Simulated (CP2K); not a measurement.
# Inner-shell spectrum of cyanocyclopropane, part 2 of 2

Wanted: line positions and strengths at the C K edge of cyanocyclopropane.

CP2K 2026.2; core excitations of cyanocyclopropane by linear-response TDDFT with core-valence separation.

So far. Step 2 (Relaxing the start structure): The optimisation converged. Bond lengths (Å): N1–C2 1.166, C2–C3 1.436, C3–C4 1.525, C3–C5 1.525, C4–C5 1.500, C–H 1.088 to 1.090.

## (4) GW2X correction, C K edge

Level of this step: core excitations by linear-response TDDFT with core-valence separation, all-electron GAPW, PBEh(45%), GW2X correction of the core level (CP2K).

Changed: GW2X switched on. The orbitals of the earlier run with this functional and basis are copied in, so most of the SCF is skipped.

run.inp reads:

```
&GLOBAL
  PROJECT mol
  RUN_TYPE ENERGY
  PRINT_LEVEL LOW
  PREFERRED_DIAG_LIBRARY SCALAPACK
&END GLOBAL
&FORCE_EVAL
  &DFT
    BASIS_SET_FILE_NAME EMSL_BASIS_SETS
    POTENTIAL_FILE_NAME POTENTIAL
    AUTO_BASIS RI_XAS MEDIUM
    CHARGE 0
    &MGRID
      CUTOFF 300
      REL_CUTOFF 50
      NGRIDS 5
    &END MGRID
    &QS
      METHOD GAPW
    &END QS
    &POISSON
      PERIODIC NONE
      PSOLVER WAVELET
    &END POISSON
    &SCF
      SCF_GUESS RESTART
      EPS_SCF 1.0E-07
      MAX_SCF 60
    &END SCF
    &XC
      &XC_FUNCTIONAL
        &HYB_GGA_XC_PBEH
          _BETA 0.45
        &END HYB_GGA_XC_PBEH
      &END XC_FUNCTIONAL
      &HF
        FRACTION 0.45
        &MEMORY
          MAX_MEMORY 4800
        &END MEMORY
      &END HF
    &END XC
    &XAS_TDP
      &DONOR_STATES
        DEFINE_EXCITED BY_INDEX
        ATOM_LIST 2 3 4
        STATE_TYPES 1s 1s 1s
        N_SEARCH 5
        LOCALIZE
      &END DONOR_STATES
      TAMM_DANCOFF T
      N_EXCITED 30
      GRID C 150 200
      &KERNEL
        RI_REGION 3
        &XC_FUNCTIONAL
          &HYB_GGA_XC_PBEH
            _BETA 0.45
          &END HYB_GGA_XC_PBEH
        &END XC_FUNCTIONAL
        &EXACT_EXCHANGE
          FRACTION 0.45
        &END EXACT_EXCHANGE
      &END KERNEL
      &GW2X
      &END GW2X
    &END XAS_TDP
    &LOCALIZE
    &END LOCALIZE
  &END DFT
  &SUBSYS
    &CELL
      ABC 13 13 13
      PERIODIC NONE
    &END CELL
    &TOPOLOGY
      &CENTER_COORDINATES
      &END CENTER_COORDINATES
    &END TOPOLOGY
    &COORD
      N     2.800238   -0.358157   -0.079801
      C     1.682407   -0.224179    0.225107
      C     0.303968   -0.057055    0.589625
      C    -0.782090   -0.646895   -0.304581
      C    -0.589270    0.840074   -0.261222
      H     0.119580   -0.063001    1.663712
      H    -0.449968   -1.181236   -1.191917
      H    -1.643229   -1.078520    0.201700
      H    -0.126518    1.322420   -1.119398
      H    -1.315118    1.446550    0.276775
    &END COORD
    &KIND N
      BASIS_SET aug-cc-pVDZ
      POTENTIAL ALL
    &END KIND
    &KIND C
      BASIS_SET aug-cc-pVDZ
      POTENTIAL ALL
    &END KIND
    &KIND H
      BASIS_SET aug-cc-pVDZ
      POTENTIAL ALL
    &END KIND
  &END SUBSYS
&END FORCE_EVAL
```

On the command line:

```console
$ OMP_NUM_THREADS=2 cp2k.psmp -i run.inp -o run.out
```

Numbers of over 12 decimals in the logs are rounded to 6 here.

The program printed:

```text
 [... SCF ...]
 Total energy:                                              -209.929388
 [...]
  # Start of calculations for donor state of type 1s for atom   3 of kind C
    The following localized MO(s) have been associated with the donor state(s)
    based on the overlap with the components of a minimal STO basis:
                                             Spin   MO index     overlap(sum)
                                                1          2          0.99025
    The next best overlap for spin 1 is 0.00000 for MO with index    1
    Mulliken population analysis retricted to the associated MO(s) yields:
                                                  Spin  MO index     charge
                                                     1         2      0.990
    - GW2X correction for donor MO with spin  1 and MO index    2:
                             iteration                convergence (eV)
                                     1                       11.751212
                                     2                        1.593108
                                     3                        0.013556
                                     4                        0.000001
      Final GW2X shift for this donor MO (eV):   5.724374
    Calculations done:
    First singlet XAS excitation energy (eV):                290.584963
    Ionization potentials for XPS (GW2X):                    293.317958
  # Start of calculations for donor state of type 1s for atom   4 of kind C
    The following localized MO(s) have been associated with the donor state(s)
    based on the overlap with the components of a minimal STO basis:
                                             Spin   MO index     overlap(sum)
                                                1          4          0.99183
    The next best overlap for spin 1 is 0.00000 for MO with index    1
    Mulliken population analysis retricted to the associated MO(s) yields:
                                                  Spin  MO index     charge
                                                     1         4      0.992
    - GW2X correction for donor MO with spin  1 and MO index    4:
                             iteration                convergence (eV)
[...]
Final GW2X shift for this donor MO (eV):   5.909005
    Calculations done:
    First singlet XAS excitation energy (eV):                290.196571
    Ionization potentials for XPS (GW2X):                    292.819191
  # Computing the RI 3-center Exchange integrals for batch    2(/   2) of 1 atoms of kind: C
  # Start of calculations for donor state of type 1s for atom   2 of kind C
    The following localized MO(s) have been associated with the donor state(s)
    based on the overlap with the components of a minimal STO basis:
                                             Spin   MO index     overlap(sum)
                                                1          3          0.99696
    The next best overlap for spin 1 is 0.00000 for MO with index    1
    Mulliken population analysis retricted to the associated MO(s) yields:
                                                  Spin  MO index     charge
                                                     1         3      0.997
    - GW2X correction for donor MO with spin  1 and MO index    3:
                             iteration                convergence (eV)
[...]
3                        0.012461
                                     4                        0.000001
      Final GW2X shift for this donor MO (eV):   6.572192
    Calculations done:
    First singlet XAS excitation energy (eV):                289.022040
    Ionization potentials for XPS (GW2X):                    293.711784
  !===========================================================================!
  !     End of TDDFPT driven X-rays absorption spectroscopy calculations      !
  !===========================================================================!
 ENERGY| Total FORCE_EVAL ( QS ) energy [hartree]           -208.804989
```

Wall time 27 s (2 threads of Arm Neoverse V1, shared host); peak memory 1.7 GiB; 48 s of CPU time.

The closing ENERGY line (-208.805 Ha) differs from the SCF total energy (-209.929 Ha); it is printed after the GW2X step and isn't used here.

Against PBEh(45%) in aug-cc-pVDZ, the leading lines move by +6.57 eV (C2, to 289.02), +5.72 eV (C3, to 290.58) and +5.91 eV (C4, to 290.20).

```tsv
atom	GW2X shift (eV)	core ionisation energy (eV)	leading line (eV)	term value (eV)
C2	6.57	293.71	289.02	4.69
C3	5.72	293.32	290.58	2.74
C4	5.91	292.82	290.20	2.62
```

## (5) Another basis, C K edge

Changed: basis from aug-cc-pVDZ to pc-2.

run.inp reads:

```
&GLOBAL
  PROJECT mol
  RUN_TYPE ENERGY
  PRINT_LEVEL LOW
  PREFERRED_DIAG_LIBRARY SCALAPACK
&END GLOBAL
&FORCE_EVAL
  &DFT
    BASIS_SET_FILE_NAME EMSL_BASIS_SETS
    POTENTIAL_FILE_NAME POTENTIAL
    AUTO_BASIS RI_XAS MEDIUM
    CHARGE 0
    &MGRID
      CUTOFF 300
      REL_CUTOFF 50
      NGRIDS 5
    &END MGRID
    &QS
      METHOD GAPW
    &END QS
    &POISSON
      PERIODIC NONE
      PSOLVER WAVELET
    &END POISSON
    &SCF
      SCF_GUESS ATOMIC
      EPS_SCF 1.0E-07
      MAX_SCF 60
    &END SCF
    &XC
      &XC_FUNCTIONAL
        &HYB_GGA_XC_PBEH
          _BETA 0.45
        &END HYB_GGA_XC_PBEH
      &END XC_FUNCTIONAL
      &HF
        FRACTION 0.45
        &MEMORY
          MAX_MEMORY 4800
        &END MEMORY
      &END HF
    &END XC
    &XAS_TDP
      &DONOR_STATES
        DEFINE_EXCITED BY_INDEX
        ATOM_LIST 2 3 4
        STATE_TYPES 1s 1s 1s
        N_SEARCH 5
        LOCALIZE
      &END DONOR_STATES
      TAMM_DANCOFF T
      N_EXCITED 30
      GRID C 150 200
      &KERNEL
        RI_REGION 3
        &XC_FUNCTIONAL
          &HYB_GGA_XC_PBEH
            _BETA 0.45
          &END HYB_GGA_XC_PBEH
        &END XC_FUNCTIONAL
        &EXACT_EXCHANGE
          FRACTION 0.45
        &END EXACT_EXCHANGE
      &END KERNEL
    &END XAS_TDP
    &LOCALIZE
    &END LOCALIZE
  &END DFT
  &SUBSYS
    &CELL
      ABC 13 13 13
      PERIODIC NONE
    &END CELL
    &TOPOLOGY
      &CENTER_COORDINATES
      &END CENTER_COORDINATES
    &END TOPOLOGY
    &COORD
      N     2.800238   -0.358157   -0.079801
      C     1.682407   -0.224179    0.225107
      C     0.303968   -0.057055    0.589625
      C    -0.782090   -0.646895   -0.304581
      C    -0.589270    0.840074   -0.261222
      H     0.119580   -0.063001    1.663712
      H    -0.449968   -1.181236   -1.191917
      H    -1.643229   -1.078520    0.201700
      H    -0.126518    1.322420   -1.119398
      H    -1.315118    1.446550    0.276775
    &END COORD
    &KIND N
      BASIS_SET pc-2
      POTENTIAL ALL
    &END KIND
    &KIND C
      BASIS_SET pc-2
      POTENTIAL ALL
    &END KIND
    &KIND H
      BASIS_SET pc-2
      POTENTIAL ALL
    &END KIND
  &END SUBSYS
&END FORCE_EVAL
```

The program printed:

```text
 [... SCF ...]
 Total energy:                                              -209.979565
 [...]
  # Start of calculations for donor state of type 1s for atom   3 of kind C
    The following localized MO(s) have been associated with the donor state(s)
    based on the overlap with the components of a minimal STO basis:
                                             Spin   MO index     overlap(sum)
                                                1          2          0.99872
[...]
Mulliken population analysis retricted to the associated MO(s) yields:
                                                  Spin  MO index     charge
                                                     1         3      0.999
    Calculations done:
    First singlet XAS excitation energy (eV):                282.094404
  !===========================================================================!
  !     End of TDDFPT driven X-rays absorption spectroscopy calculations      !
  !===========================================================================!
 ENERGY| Total FORCE_EVAL ( QS ) energy [hartree]           -209.979565
```

Run time: 96 s. Hardware: 2 threads; peak memory 2.4 GiB; 2.8 min of CPU time.

Against PBEh(45%) in aug-cc-pVDZ, the leading lines move by -0.36 eV (C2, to 282.09), -0.22 eV (C3, to 284.64) and -0.27 eV (C4, to 284.02); the strength of C2's goes from 0.0536 to 0.0562.

```tsv
atom	energy (eV)	states	strength, one atom
C2 (bonded to C and N)	282.09	1	0.0562
	282.27	1	0.0572
	285.24	1	0.0021
	286.68	1	0.0044
C3 (bonded to 3 C and H)	284.64	1	0.0110
	284.68	1	0.0148
	285.72	1	0.0047
	286.02	1	0.0140
C4 (bonded to 2 C and 2 H), 2 alike	284.02	1	0.0389
	284.46	1	0.0123
	284.90	1	0.0199
	285.61	1	0.0021
```

## (6) Another input, C K edge

In this try the input is made faulty on purpose, to show what that does.

run.inp reads:

```
&GLOBAL
  PROJECT mol
  RUN_TYPE ENERGY
  PRINT_LEVEL LOW
  PREFERRED_DIAG_LIBRARY SCALAPACK
&END GLOBAL
&FORCE_EVAL
  &DFT
    BASIS_SET_FILE_NAME EMSL_BASIS_SETS
    POTENTIAL_FILE_NAME POTENTIAL
    AUTO_BASIS RI_XAS MEDIUM
    CHARGE 0
    &MGRID
      CUTOFF 300
      REL_CUTOFF 50
      NGRIDS 5
    &END MGRID
    &QS
      METHOD GAPW
    &END QS
    &POISSON
      PERIODIC NONE
      PSOLVER WAVELET
    &END POISSON
    &SCF
      SCF_GUESS RESTART
      EPS_SCF 1.0E-07
      MAX_SCF 60
    &END SCF
    &XC
      &XC_FUNCTIONAL
        &HYB_GGA_XC_PBEH
          _BETA 0.45
        &END HYB_GGA_XC_PBEH
      &END XC_FUNCTIONAL
      &HF
        FRACTION 0.45
        &MEMORY
          MAX_MEMORY 4800
        &END MEMORY
      &END HF
    &END XC
    &XAS_TDP
      &DONOR_STATES
        DEFINE_EXCITED BY_INDEX
        ATOM_LIST 2 3 4
        STATE_TYPES 1s 1s 1s
        N_SEARCH 5
        LOCALIZE
      &END DONOR_STATES
      TAMM_DANCOFF T
      N_EXCITED 30
      GRID C 10 15
      &KERNEL
        RI_REGION 3
        &XC_FUNCTIONAL
          &HYB_GGA_XC_PBEH
            _BETA 0.45
          &END HYB_GGA_XC_PBEH
        &END XC_FUNCTIONAL
        &EXACT_EXCHANGE
          FRACTION 0.45
        &END EXACT_EXCHANGE
      &END KERNEL
    &END XAS_TDP
    &LOCALIZE
    &END LOCALIZE
  &END DFT
  &SUBSYS
    &CELL
      ABC 13 13 13
      PERIODIC NONE
    &END CELL
    &TOPOLOGY
      &CENTER_COORDINATES
      &END CENTER_COORDINATES
    &END TOPOLOGY
    &COORD
      N     2.800238   -0.358157   -0.079801
      C     1.682407   -0.224179    0.225107
      C     0.303968   -0.057055    0.589625
      C    -0.782090   -0.646895   -0.304581
      C    -0.589270    0.840074   -0.261222
      H     0.119580   -0.063001    1.663712
      H    -0.449968   -1.181236   -1.191917
      H    -1.643229   -1.078520    0.201700
      H    -0.126518    1.322420   -1.119398
      H    -1.315118    1.446550    0.276775
    &END COORD
    &KIND N
      BASIS_SET aug-cc-pVDZ
      POTENTIAL ALL
    &END KIND
    &KIND C
      BASIS_SET aug-cc-pVDZ
      POTENTIAL ALL
    &END KIND
    &KIND H
      BASIS_SET aug-cc-pVDZ
      POTENTIAL ALL
    &END KIND
  &END SUBSYS
&END FORCE_EVAL
```

The program printed:

```text
 [... SCF ...]
 Total energy:                                              -209.929388
 [...]
  # Start of calculations for donor state of type 1s for atom   3 of kind C
    The following localized MO(s) have been associated with the donor state(s)
    based on the overlap with the components of a minimal STO basis:
                                             Spin   MO index     overlap(sum)
                                                1          2          0.99025
[...]
Mulliken population analysis retricted to the associated MO(s) yields:
                                                  Spin  MO index     charge
                                                     1         3      0.997
    Calculations done:
    First singlet XAS excitation energy (eV):                282.461241
  !===========================================================================!
  !     End of TDDFPT driven X-rays absorption spectroscopy calculations      !
  !===========================================================================!
 ENERGY| Total FORCE_EVAL ( QS ) energy [hartree]           -209.929388
```

Wall time 16 s (2 threads); peak memory 1.5 GiB.

The input has a fault: the atomic grid of the kernel is far too coarse. Against PBEh(45%) in aug-cc-pVDZ, the leading lines move by +0.01 eV (C2, to 282.46), +0.01 eV (C3, to 284.87) and 0.00 eV (C4, to 284.29).

```tsv
atom	energy (eV)	states	strength, one atom
C2 (bonded to C and N)	282.46	1	0.0534
	282.63	1	0.0545
	286.19	2	0.0039
	287.07	1	0.0040
C3 (bonded to 3 C and H)	284.87	1	0.0102
	284.98	1	0.0136
	286.05	1	0.0116
	286.42	1	0.0063
C4 (bonded to 2 C and 2 H), 2 alike	284.29	1	0.0335
	284.53	1	0.0123
	284.96	1	0.0154
	285.64	1	0.0039
```

## (7) The C K edge level by level

```tsv
level	exact exchange (%)	C2 (eV)	C3 (eV)	C4 (eV)
PBEh(45%)	45	282.45	284.86	284.29
PBEh(45%) + GW2X	45	289.02	290.58	290.20
```

Leading lines.

## (8) Results

- C 1s ionisation energy, PBEh(45%) + GW2X: C2 293.71, C3 293.32 and C4 292.82 eV
- C K edge, leading lines, PBEh(45%) + GW2X: C2 289.02 eV, C3 290.58 eV and C4 290.20 eV

What this shows: At PBEh(45%) + GW2X the leading lines run from C2 (bonded to C and N) to C3 (bonded to 3 C and H) over 1.56 eV. Lines are vertical, at one geometry, with no vibrational structure. GW2X ionisation energies and lines can be off by 1 to 2 eV either way, and a good line position may hide errors that cancel. These values hold no scalar relativity, about 0.1 eV for C 1s. Rydberg lines, and the discretised continuum above threshold, depend on the basis and the box.

[Banner, clock and machine lines of the logs are left out without a mark of their own.]

[Logs are printed without paths, hosts, clocks, repeated set-up lines and the standing remarks that a program may print on its own settings, such as how far it seeks lower states.]

[Hosts, paths, dates, database ids (printed as entryN), source tags and the programs' standing remarks are cut or masked in the printed files.]
